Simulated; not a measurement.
**KBr (001) on W(100): work function and capacitance**

Wanted: Δφ, ε and EOT of KBr (001) on W(100).

Calculated with an electronic-structure code; plane-wave DFT, PBE, built-in PAW.

## (1) Starting point

The cell holds 10 atoms: 10 W. Cell: a = 4.667 Å, b = 4.667 Å, c = 24.105 Å, α = 90.0°, β = 90.0°, γ = 90.0°. Vacuum lies along c.

## (2) The bare metal

The metal alone, strained to the film's lattice, gives the work function from which the change is counted. The dipole correction removes the false field that a one-sided slab makes across the periodic vacuum, so each face gets a flat vacuum level of its own.

File input.yaml:

```yaml
crystal:
  lattice:
    - [4.66690476, 0.0, 0.0]
    - [0.0, 4.66690476, 0.0]
    - [0.0, 0.0, 24.1045772262]
  atoms:
    - { symbol: W, position: [0.0, 0.0, 0.37337307] }
    - { symbol: W, position: [0.5, 0.5, 0.37337307] }
    - { symbol: W, position: [0.0, 0.5, 0.436686535] }
    - { symbol: W, position: [0.5, 0.0, 0.436686535] }
    - { symbol: W, position: [0.0, 0.0, 0.5] }
    - { symbol: W, position: [0.5, 0.5, 0.5] }
    - { symbol: W, position: [0.0, 0.5, 0.563313465] }
    - { symbol: W, position: [0.5, 0.0, 0.563313465] }
    - { symbol: W, position: [0.0, 0.0, 0.62662693] }
    - { symbol: W, position: [0.5, 0.5, 0.62662693] }
kpoints:
  mp_grid: { grid: [8, 8, 1] }
hamiltonian:
  xc: pbe
scf:
  occupations: { method: fermi_dirac, width: 0.1 }
  convergence: { dr2_threshold: 1.0e-09 }
efield:
  axis: 3
  dipole_correction: true
  ramp_position: 0.97
  ramp_width: 0.06
relax:
  f_tol: 0.01
  max_steps: 90
  constraints: [{ sites: [0, 1, 2, 3] }]
output:
  write_potential: true
  write_density: true
  volumetric_format: npy
```

On the command line:

```
$ dft run input.yaml --threads 4 --pin off --max-ram 12288MiB --backend cpu --events-out ev --progress --plain --runs-dir out
```

Numbers of over 12 decimals in the logs are rounded to 6 here.

What it wrote:

```text
Engine: dft, aarch64-unknown-linux-gnu
Pseudopotentials: kind: paw
Pseudopotential: W, paw, valence charge 14, recommended cutoff 420 eV (normal), W.paw
Functional definition: PBE
  parameter kappa = 0.804
  parameter beta = 0.066725
  exchange = pbe_x(kappa = kappa, mu = beta*pi^2/3)
  correlation = pbe_c(beta = beta)
Crystal: 10 atoms, lattice volume = 524.998 Å³
Basis set: ecut = 420 eV, 10169 PW (Γ), exchange–correlation on 64×64×324 points (8 copies of the dense FFT grid, shifted against one another)
Bands: 84, of which v1, the nominal top of the filled ones, is band 70 counted from 1 (69 counted from 0)
Symmetry: 16 space group operations
k-points: 15 of 64
Non-local potential: W, projectors of the file, l = 0: 3, l = 1: 2, l = 2: 2, l = 3: 1
PAW form: soft (Blöchl's): semilocal exchange-correlation on the pseudo side does not see the compensation charge
PAW one-centre angular grid: W, 590 points (default); XC on 64 Gauss nodes
Initial density: superposition of atomic densities (neutral atoms: chi_scale 0, normalization atom), corrected by the library's trained network
Initial wavefunctions: pseudopotential atomic-orbital guess
Functional: x = pbe(κ = 0.804, μ = 0.219515), c = pbe(β = 0.066725)
SCF iter   1: F=—  HF=-103836.379432 eV  |F-HF|=—  |Δ(HF+E_count)|=         —  Δρ=6.57e-3  dr2=1.60e0  ethr=1.77e-3  p=0.000 e·Å  D=2.06e-13 V/Å  ΔV_dip=-0.00 eV  dr2_dipole=6.99e-8  V_vac-E_F(+/−)=4.37/4.37 eV  ⟨swp⟩=9.4  Hψ=6052  notcnv=0
efield: sawtooth ramp at fractional position 0.9700 (set: `efield.ramp_position`, or a place that a band, a saddle search or an elastic batch's reference lends), width 0.0600; the density the first Hamiltonian is built on has a dipole p = 0.000 e·Å; the dipole correction subtracts the counter field D = 2.06e-13 V/Å, which shifts the + side's vacuum level by -0.00 eV against the − side's; the planar-averaged density in the ramp window peaks in size at 1.7e-5 e/Å³
preconditioner: auto → LDOS  [metal: Δε(μ)=0.044 eV  Ē_g=3.965 eV  σ=0.100 eV  W_gap=0.11  n_scr=104 (ndim 8)  ℏωp=12.6 eV  f_vac=0.584  D(μ)=12.64/eV (n_scr^D=96)  β→1.0]
SCF iter   2: F=—  HF=-103836.297980 eV  |F-HF|=—  |Δ(HF+E_count)|=   8.15e-2  Δρ=4.83e-3  dr2=3.28e-1  ethr=1.15e-3  p=-0.000 e·Å  D=-3.99e-6 V/Å  ΔV_dip=0.00 eV  dr2_dipole=9.39e-8  V_vac-E_F(+/−)=4.16/4.16 eV  ⟨swp⟩=3.7  Hψ=2057  notcnv=0
SCF iter   3: F=—  HF=-103836.271724 eV  |F-HF|=—  |Δ(HF+E_count)|=   2.63e-2  Δρ=1.32e-3  dr2=3.59e-2  ethr=2.34e-4  p=-0.000 e·Å  D=-2.08e-6 V/Å  ΔV_dip=0.00 eV  dr2_dipole=1.05e-8  V_vac-E_F(+/−)=4.17/4.17 eV  ⟨swp⟩=2.1  Hψ=1848  notcnv=0
SCF iter   4: F=—  HF=-103836.270298 eV  |F-HF|=—  |Δ(HF+E_count)|=   1.43e-3  Δρ=3.28e-4  dr2=1.86e-3  ethr=2.56e-5  p=-0.000 e·Å  D=-1.11e-6 V/Å  ΔV_dip=0.00 eV  dr2_dipole=1.51e-11  V_vac-E_F(+/−)=4.14/4.14 eV  ⟨swp⟩=2.0  Hψ=1633  notcnv=0
SCF iter   5: F=—  HF=-103836.270323 eV  |F-HF|=—  |Δ(HF+E_count)|=   2.48e-5  Δρ=1.27e-4  dr2=1.01e-4  ethr=1.33e-6  p=-0.000 e·Å  D=-7.49e-7 V/Å  ΔV_dip=0.00 eV  dr2_dipole=6.44e-11  V_vac-E_F(+/−)=4.12/4.12 eV  ⟨swp⟩=2.5  Hψ=1771  notcnv=0
SCF iter   6: F=—  HF=-103836.270373 eV  |F-HF|=—  |Δ(HF+E_count)|=   4.98e-5  Δρ=3.33e-5  dr2=9.90e-6  ethr=7.19e-8  p=-0.000 e·Å  D=-4.50e-7 V/Å  ΔV_dip=0.00 eV  dr2_dipole=2.23e-13  V_vac-E_F(+/−)=4.11/4.11 eV  ⟨swp⟩=3.5  Hψ=2522  notcnv=0
SCF iter   7: F=—  HF=-103836.270930 eV  |F-HF|=—  |Δ(HF+E_count)|=   5.57e-4  Δρ=9.25e-6  dr2=6.14e-7  ethr=7.07e-9  p=-0.000 e·Å  D=-1.84e-7 V/Å  ΔV_dip=0.00 eV  dr2_dipole=1.09e-11  V_vac-E_F(+/−)=4.11/4.11 eV  ⟨swp⟩=2.3  Hψ=1877  notcnv=0
SCF iter   8: F=—  HF=-103836.270930 eV  |F-HF|=—  |Δ(HF+E_count)|=   6.54e-7  Δρ=2.42e-6  dr2=5.70e-8  ethr=4.38e-10  p=-0.000 e·Å  D=-8.96e-8 V/Å  ΔV_dip=0.00 eV  dr2_dipole=5.18e-14  V_vac-E_F(+/−)=4.11/4.11 eV  ⟨swp⟩=3.5  Hψ=2522  notcnv=0
SCF iter   9: F=—  HF=-103836.270930 eV  |F-HF|=—  |Δ(HF+E_count)|=   7.10e-8  Δρ=8.79e-7  dr2=5.54e-9  ethr=4.07e-11  p=-0.000 e·Å  D=-3.69e-8 V/Å  ΔV_dip=0.00 eV  dr2_dipole=4.36e-15  V_vac-E_F(+/−)=4.11/4.11 eV  ⟨swp⟩=3.1  Hψ=2710  notcnv=0
SCF iter  10: F=—  HF=-103836.270930 eV  |F-HF|=—  |Δ(HF+E_count)|=   1.35e-8  Δρ=2.62e-7  dr2=1.03e-9  ethr=1.00e-12  p=-0.000 e·Å  D=-1.31e-8 V/Å  ΔV_dip=0.00 eV  dr2_dipole=4.32e-12  V_vac-E_F(+/−)=4.11/4.11 eV  ⟨swp⟩=10.7  Hψ=8745  notcnv=0
SCF iter  11: F=-103836.270930 eV  HF=-103836.270930 eV  |F-HF|=1.31e-10  |Δ(HF+E_count)|=   1.46e-9  Δρ=9.17e-8  dr2=6.72e-11  ethr=1.00e-12  p=0.000 e·Å  D=3.91e-9 V/Å  ΔV_dip=-0.00 eV  dr2_dipole=1.29e-12  V_vac-E_F(+/−)=4.11/4.11 eV  ⟨swp⟩=9.2  Hψ=7352  notcnv=0
SCF 1 converged in 11 iterations: F = -103836.270930 eV  dr2 = 6.72e-11
  greatest PAW one-centre occupation: 1.000 electrons in one spin orbital (limit 2), on the W atom at site 3 (counted from 0), in its partial waves of l = 0
relax step   1: F+E_penalty+E_count = -103836.27093041 eV  Δ(F+E_penalty+E_count) = +0.000e0 eV  max|allowed force component| = 2.324e0 eV/Å  Δτ_max = 0.0000 Å  (11 SCF iters, accepted)
Initial density: handed on by an earlier stage of this run
Initial wavefunctions: those handed on with the density
SCF iter   1: F=—  HF=-103836.701718 eV  |F-HF|=—  |Δ(HF+E_count)|=         —  Δρ=1.34e-2  dr2=8.52e0  ethr=3.10e-3  p=0.000 e·Å  D=3.91e-7 V/Å  ΔV_dip=-0.00 eV  dr2_dipole=2.64e0  V_vac-E_F(+/−)=4.16/4.16 eV  ⟨swp⟩=6.4  Hψ=3661  notcnv=0
efield: sawtooth ramp at fractional position 0.9700 (set: `efield.ramp_position`, or a place that a band, a saddle search or an elastic batch's reference lends), width 0.0600; the density the first Hamiltonian is built on has a dipole p = 0.000 e·Å; the dipole correction subtracts the counter field D = 3.91e-7 V/Å, which shifts the + side's vacuum level by -0.00 eV against the − side's; the planar-averaged density in the ramp window peaks in size at 1.8e-6 e/Å³
preconditioner: auto → LDOS  [metal: Δε(μ)=0.026 eV  Ē_g=4.084 eV  σ=0.100 eV  W_gap=0.06  n_scr=104 (ndim 8)  ℏωp=12.6 eV  f_vac=0.592  D(μ)=12.63/eV (n_scr^D=96)  β→1.0]
SCF iter   2: F=—  HF=-103836.501852 eV  |F-HF|=—  |Δ(HF+E_count)|=   2.00e-1  Δρ=2.60e-3  dr2=1.13e-1  ethr=3.10e-3  p=0.009 e·Å  D=3.18e-3 V/Å  ΔV_dip=-0.08 eV  dr2_dipole=8.37e-4  V_vac-E_F(+/−)=4.02/4.09 eV  ⟨swp⟩=2.0  Hψ=1558  notcnv=0
SCF iter   3: F=—  HF=-103836.495460 eV  |F-HF|=—  |Δ(HF+E_count)|=   6.39e-3  Δρ=1.39e-3  dr2=3.52e-2  ethr=8.06e-5  p=-0.009 e·Å  D=-3.00e-3 V/Å  ΔV_dip=0.07 eV  dr2_dipole=1.38e-4  V_vac-E_F(+/−)=4.16/4.09 eV  ⟨swp⟩=3.3  Hψ=2624  notcnv=0
[...]
SCF iter   8: F=—  HF=-103836.766134 eV  |F-HF|=—  |Δ(HF+E_count)|=   1.87e-7  Δρ=2.23e-6  dr2=1.09e-7  ethr=4.83e-10  p=0.004 e·Å  D=1.21e-3 V/Å  ΔV_dip=-0.03 eV  dr2_dipole=4.07e-9  V_vac-E_F(+/−)=4.07/4.09 eV  ⟨swp⟩=2.7  Hψ=2161  notcnv=0
SCF iter   9: F=—  HF=-103836.766134 eV  |F-HF|=—  |Δ(HF+E_count)|=   3.38e-8  Δρ=6.56e-7  dr2=9.35e-9  ethr=7.81e-11  p=0.004 e·Å  D=1.21e-3 V/Å  ΔV_dip=-0.03 eV  dr2_dipole=1.52e-11  V_vac-E_F(+/−)=4.07/4.09 eV  ⟨swp⟩=2.5  Hψ=1953  notcnv=0
SCF iter  10: F=-103836.766134 eV  HF=-103836.766134 eV  |F-HF|=2.39e-9  |Δ(HF+E_count)|=   6.34e-9  Δρ=2.36e-7  dr2=5.71e-10  ethr=1.00e-12  p=0.003 e·Å  D=1.20e-3 V/Å  ΔV_dip=-0.03 eV  dr2_dipole=1.01e-12  V_vac-E_F(+/−)=4.07/4.09 eV  ⟨swp⟩=10.5  Hψ=9143  notcnv=0
SCF 3 converged in 10 iterations: F = -103836.766134 eV  dr2 = 5.71e-10
relax step   3: F+E_penalty+E_count = -103836.76613419 eV  Δ(F+E_penalty+E_count) = -2.756e-1 eV  max|allowed force component| = 3.675e-1 eV/Å  Δτ_max = 0.1597 Å  (10 SCF iters, accepted)
[...]
relax step   4: F+E_penalty+E_count = -103836.78857198 eV  Δ(F+E_penalty+E_count) = -2.244e-2 eV  max|allowed force component| = 1.256e-1 eV/Å  Δτ_max = 0.0813 Å  (11 SCF iters, accepted)
[...]
relax step   5: F+E_penalty+E_count = -103836.79015345 eV  Δ(F+E_penalty+E_count) = -1.581e-3 eV  max|allowed force component| = 1.490e-2 eV/Å  Δτ_max = 0.0164 Å  (9 SCF iters, accepted)
SCF iter   1: F=—  HF=-103836.789629 eV  |F-HF|=—  |Δ(HF+E_count)|=         —  Δρ=4.41e-5  dr2=7.02e-5  ethr=3.95e-7  p=0.004 e·Å  D=1.47e-3 V/Å  ΔV_dip=-0.04 eV  dr2_dipole=2.11e-5  V_vac-E_F(+/−)=4.06/4.10 eV  ⟨swp⟩=2.0  Hψ=1826  notcnv=0
efield: sawtooth ramp at fractional position 0.9700 (set: `efield.ramp_position`, or a place that a band, a saddle search or an elastic batch's reference lends), width 0.0600; the density the first Hamiltonian is built on has a dipole p = 0.004 e·Å; the dipole correction subtracts the counter field D = 1.47e-3 V/Å, which shifts the + side's vacuum level by -0.04 eV against the − side's; the planar-averaged density in the ramp window peaks in size at 1.8e-6 e/Å³
preconditioner: auto → LDOS  [metal: Δε(μ)=0.048 eV  Ē_g=4.033 eV  σ=0.100 eV  W_gap=0.12  n_scr=104 (ndim 8)  ℏωp=12.6 eV  f_vac=0.591  D(μ)=13.06/eV (n_scr^D=96)  β→1.0]
SCF iter   2: F=—  HF=-103836.789422 eV  |F-HF|=—  |Δ(HF+E_count)|=   2.08e-4  Δρ=1.31e-5  dr2=3.55e-6  ethr=5.02e-8  p=0.004 e·Å  D=1.46e-3 V/Å  ΔV_dip=-0.04 eV  dr2_dipole=2.25e-8  V_vac-E_F(+/−)=4.06/4.10 eV  ⟨swp⟩=1.8  Hψ=1601  notcnv=0
SCF iter   3: F=—  HF=-103836.790171 eV  |F-HF|=—  |Δ(HF+E_count)|=   7.50e-4  Δρ=5.35e-6  dr2=6.19e-7  ethr=2.53e-9  p=0.004 e·Å  D=1.49e-3 V/Å  ΔV_dip=-0.04 eV  dr2_dipole=1.49e-9  V_vac-E_F(+/−)=4.06/4.10 eV  ⟨swp⟩=3.2  Hψ=2329  notcnv=0
SCF iter   4: F=—  HF=-103836.790172 eV  |F-HF|=—  |Δ(HF+E_count)|=   2.75e-8  Δρ=1.05e-6  dr2=1.00e-8  ethr=4.42e-10  p=0.004 e·Å  D=1.48e-3 V/Å  ΔV_dip=-0.04 eV  dr2_dipole=5.44e-10  V_vac-E_F(+/−)=4.06/4.10 eV  ⟨swp⟩=2.0  Hψ=1847  notcnv=0
SCF iter   5: F=—  HF=-103836.790172 eV  |F-HF|=—  |Δ(HF+E_count)|=   1.72e-8  Δρ=3.51e-7  dr2=1.62e-9  ethr=1.00e-12  p=0.004 e·Å  D=1.48e-3 V/Å  ΔV_dip=-0.04 eV  dr2_dipole=8.05e-11  V_vac-E_F(+/−)=4.06/4.10 eV  ⟨swp⟩=10.9  Hψ=9261  notcnv=0
SCF iter   6: F=-103836.790172 eV  HF=-103836.790172 eV  |F-HF|=1.46e-10  |Δ(HF+E_count)|=   3.13e-9  Δρ=1.29e-7  dr2=2.83e-10  ethr=1.00e-12  p=0.004 e·Å  D=1.48e-3 V/Å  ΔV_dip=-0.04 eV  dr2_dipole=2.48e-11  V_vac-E_F(+/−)=4.06/4.10 eV  ⟨swp⟩=9.4  Hψ=7824  notcnv=0
SCF 6 converged in 6 iterations: F = -103836.790172 eV  dr2 = 2.83e-10
relax step   6: F+E_penalty+E_count = -103836.79017152 eV  Δ(F+E_penalty+E_count) = -1.807e-5 eV  max|allowed force component| = 2.112e-4 eV/Å  Δτ_max = 0.0008 Å  (6 SCF iters, accepted)
NSCF: frozen V_eff on 15 k-points
the band table was solved once a step of the walk had ended and its energy, with any forces and stress, was formed, with the checks that follow a solve (6015 applications of the Hamiltonian). They found nothing against the state; the energy, forces and stress were not computed again (output.eigenvalues in the input reference)
WARN: The output density's exchange-correlation potential varies sharply where the density is thin. Do not read a vacuum level from v_tot or v_xc, or from such a field of the output density. On a cell that repeats whose density bears no net charge and no dipole along the vacuum's axis use v_es (v_loc + v_h of the components); under efield.dipole_correction with no amplitude use v_es + v_field, which holds any externa [...]
SCF converged after 6 iterations
Free energy (F): -103836.790172 eV
Harris-Foulkes:  -103836.790172 eV  (|F-HF|=1.46e-10)
Internal energy: -103836.369565 eV  (E = F + TS)
E sigma→0 (E₀):  -103836.579868 eV
Entropy (-TS):   -0.420606 eV (-42.061 meV/atom)
Fermi energy:    4.059165 eV
Dipole field:    D = 0.001479 V/Å  (p = 0.004292 e·Å, saw-weighted, corrected)
Work function:   Φ+ = 4.0642 eV   Φ− = 4.0999 eV
Levels:          The Fermi level and band energies are counted from a zero that moves with the ramp; work functions are not
--- Per-component energies (eV) ---
  E_band       = -3368.572843
  E_kinetic    = 4459.642950
  E_local      = -162018.544733  (includes V_loc(G=0)·N_el)
  E_nonlocal   = 15.761885
  E_hartree    = 78891.271120
  E_xc         = -2647.543333
  E_vxc        = -2359.024507  (∫ρ·V_xc dr)
  E_paw        = -85624.597678  (= ΣΔE_a)
  E_vpaw       = -1248.955029  (= ΣTr[D̂ρ^β])
  E_aug_tail   = -0.000609  (compensation charges beyond the density's cutoff)
  E_efield     = 0.000003  (sawtooth field / dipole correction)
  E_vefield    = 0.004463  (∫n·V_field dr)
  E_ewald      = 63087.640830
  E_smearing   = -0.420606  (= −TS)
  E_closure    = -0.000000  (closes the sum)
  Σ components = -103836.790172   (vs F -103836.790172, Δ=0.00e0)
--- Forces (eV/Å), atoms counted from 1 ---
  atom   1  W     -0.00000000    -0.00000000     1.89840652
  atom   2  W     -0.00000000     0.00000000     1.89840652
  atom   3  W      0.00000000     0.00000000    -1.89828558
  atom   4  W      0.00000000     0.00000000    -1.89828558
  atom   5  W      0.00000000     0.00000000     0.00004810
  atom   6  W      0.00000000     0.00000000     0.00004810
  atom   7  W     -0.00000000    -0.00000000    -0.00021123
  atom   8  W     -0.00000000    -0.00000000    -0.00021123
  atom   9  W      0.00000000     0.00000000     0.00004352
  atom  10  W      0.00000000     0.00000000     0.00004352
  max |Σ_I F_I| component: 2.64e-6 eV/Å
--- Band table (eV; the first three rows and the last of 15) ---
  k-point 0: bands = [... 66 lower, 3.5253, 3.7745, 3.9012, 3.9662, 3.9662, 4.5590, 5.0830, 5.1752, ... 10 higher]
  k-point 1: bands = [... 66 lower, 3.6161, 3.7662, 3.9479, 3.9704, 4.3906, 4.7675, 4.8186, 4.8545, ... 10 higher]
  k-point 2: bands = [... 66 lower, 3.6568, 3.7429, 3.9231, 4.1382, 4.2687, 4.3765, 4.4372, 4.5668, ... 10 higher]
  k-point 14: bands = [... 66 lower, 3.9203, 3.9203, 4.0145, 4.0145, 4.5786, 4.5786, 5.3817, 5.3817, ... 10 higher]
--- Relaxed structure (6 steps of the walk, 6 accepted, 0 SCFs on fresh bases) ---
  F+E_penalty+E_count = -103836.79017152 eV   max|allowed force component| = 2.112e-4 eV/Å
  atoms:
    - { symbol: W, position: [0.0, 0.0, 0.373373] }
    - { symbol: W, position: [0.5, 0.5, 0.373373] }
    - { symbol: W, position: [0.0, 0.5, 0.436687] }
    - { symbol: W, position: [0.5, 0.0, 0.436687] }
    - { symbol: W, position: [0, 0, 0.499057] }
    - { symbol: W, position: [0.5, 0.5, 0.499057] }
    - { symbol: W, position: [0, 0.5, 0.566340] }
    - { symbol: W, position: [0.5, 0, 0.566340] }
    - { symbol: W, position: [0, 0, 0.620080] }
    - { symbol: W, position: [0.5, 0.5, 0.620080] }
```

Run time: 1.8 min. Hardware: 4 threads of Arm Neoverse V1, shared host; peak memory 1.2 GiB.

Step by step:

```csv
step,energy less that of the first step (eV),largest force component (eV/Å)
1,0.0000,2.3238
2,-0.2196,1.8385
3,-0.4952,0.3675
4,-0.5176,0.1256
5,-0.5192,0.0149
6,-0.5192,0.0002
```

The run keeps the 16 symmetry operations that it works with, so distortions that break them were not tested.

The atoms that moved most (Å):

```csv
atom,dx,dy,dz,length
W10,0.000,0.000,-0.158,0.158
W9,0.000,0.000,-0.158,0.158
W7,0.000,0.000,0.073,0.073
W8,0.000,0.000,0.073,0.073
W5,0.000,0.000,-0.023,0.023
W6,0.000,0.000,-0.023,0.023
```

Final coordinates:

```cif
data_structure
_symmetry_space_group_name_H-M 'P 1'
_symmetry_Int_Tables_number 1
_cell_length_a 4.6669
_cell_length_b 4.6669
_cell_length_c 24.1046
_cell_angle_alpha 90.000
_cell_angle_beta 90.000
_cell_angle_gamma 90.000
_cell_volume 525.00
loop_
_atom_site_label
_atom_site_type_symbol
_atom_site_fract_x
_atom_site_fract_y
_atom_site_fract_z
_atom_site_occupancy
W1 W 0.00000 0.00000 0.37337 1
W2 W 0.50000 0.50000 0.37337 1
W3 W 0.00000 0.50000 0.43669 1
W4 W 0.50000 0.00000 0.43669 1
W5 W 0.00000 0.00000 0.49906 1
W6 W 0.50000 0.50000 0.49906 1
W7 W 0.00000 0.50000 0.56634 1
W8 W 0.50000 0.00000 0.56634 1
W9 W 0.00000 0.00000 0.62008 1
W10 W 0.50000 0.50000 0.62008 1
```

Numbers from this step:

```yaml
energy_at_zero_smearing: -103836.5799 eV
work_function_upper_face: 4.064 eV
work_function_lower_face: 4.100 eV
dipole_along_the_normal: 0.004292 e·Å
step_between_the_vacuum_levels: -0.03566 eV
```

Running mean over 1.526 and then 3.3 Å of the planar mean; the ramp of the sawtooth is left out. Electron's electrostatic potential energy less the Fermi level against z:

```
z (Å)  electron's electrostatic potential energy less the Fermi level (eV)
  3.0                                                                 4.10
  3.5                                                                 4.10
  4.0                                                                 4.09
  4.5                                                                 4.08
  5.0                                                                 4.05
  5.5                                                                 3.96
  6.0                                                                 3.66
  6.5                                                                 2.87
  7.0                                                                 1.32
  7.5                                                               -0.798
  8.0                                                                -3.11
  8.5                                                                -5.43
  9.0                                                                -7.69
  9.5                                                                -9.69
 10.0                                                                -11.1
 10.5                                                                -11.6
 11.0                                                                -11.7
 11.5                                                                -11.7
 12.0                                                                -11.7
 12.5                                                                -11.9
 13.0                                                                -12.1
 13.5                                                                -12.1
 14.0                                                                -11.5
 14.5                                                                -10.2
 15.0                                                                -8.31
 15.5                                                                -5.94
 16.0                                                                -3.30
 16.5                                                               -0.698
 17.0                                                                 1.49
 17.5                                                                 2.97
 18.0                                                                 3.70
 18.5                                                                 3.94
 19.0                                                                 4.02
 19.5                                                                 4.05
 20.0                                                                 4.06
 20.5                                                                 4.06
 21.0                                                                 4.06
```

The relaxation took 6 steps and lowered the energy by 0.52 eV; the largest force on the free atoms ends at 2.1e-4 eV/Å.

The work function of the upper face is 4.06 eV.

[end of part 1 of 5]

[Logs are printed without paths, hosts, clocks, repeated set-up lines and the standing remarks that a program may print on its own settings, such as how far it seeks lower states.]

[Hosts, paths, dates, database ids (printed as entryN), source tags and the programs' standing remarks are cut or masked in the printed files.]

[Maps of the electrostatic potential energy from the program leave out the sawtooth potential of an applied field or a dipole correction, so their vacuum need not be flat; planar profiles and work functions include it.]
